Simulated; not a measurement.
```xyz
6
Lattice="3.289 0.000 0.000 -1.645 2.848 0.000 0.000 0.000 26.893" Properties=species:S:1:pos:R:3 subject="1T-TaS2 bilayer (AB) in a perpendicular field" method="plane-wave DFT, PBEsol-D3(BJ), built-in PAW (and 1 further level or step)" program="unnamed code" settings_of_one_run="cutoff 420 eV, 18×18×1 k-mesh, smearing width 0.05 eV, 2 layers, stack 1T-TaS2 bilayer (AB), PAW set soft 2" cost="8 runs, 3.2 min in all on 4 threads of Intel Xeon Platinum 8488C (Sapphire Rapids), shared host (the runs of this entry)" notes="The program’s warnings: xc potential rough in thin density. The first relaxation ran with spin and lost its moment, and the later runs have none; other magnetic states were not tried. Spin-orbit coupling is left out, which matters for the bands of elements this heavy." gap_without_field="none" work_function_upper_face="5.15 eV" equivalent_conductor_thickness_atoms_held="10.8 Å"
S     1.645    0.949    9.000
Ta    0.000    0.000   10.549
S     0.000    1.899   12.091
S     0.000    0.000   14.802
Ta    0.000    1.899   16.343
S     1.645    0.949   17.893
```

[Logs are printed without paths, hosts, clocks, repeated set-up lines and the standing remarks that a program may print on its own settings, such as how far it seeks lower states.]

[Hosts, paths, dates, database ids (printed as entryN), source tags and the programs' standing remarks are cut or masked in the printed files.]

[Maps of the electrostatic potential energy from the program leave out the sawtooth potential of an applied field or a dipole correction, so their vacuum need not be flat; planar profiles and work functions include it.]
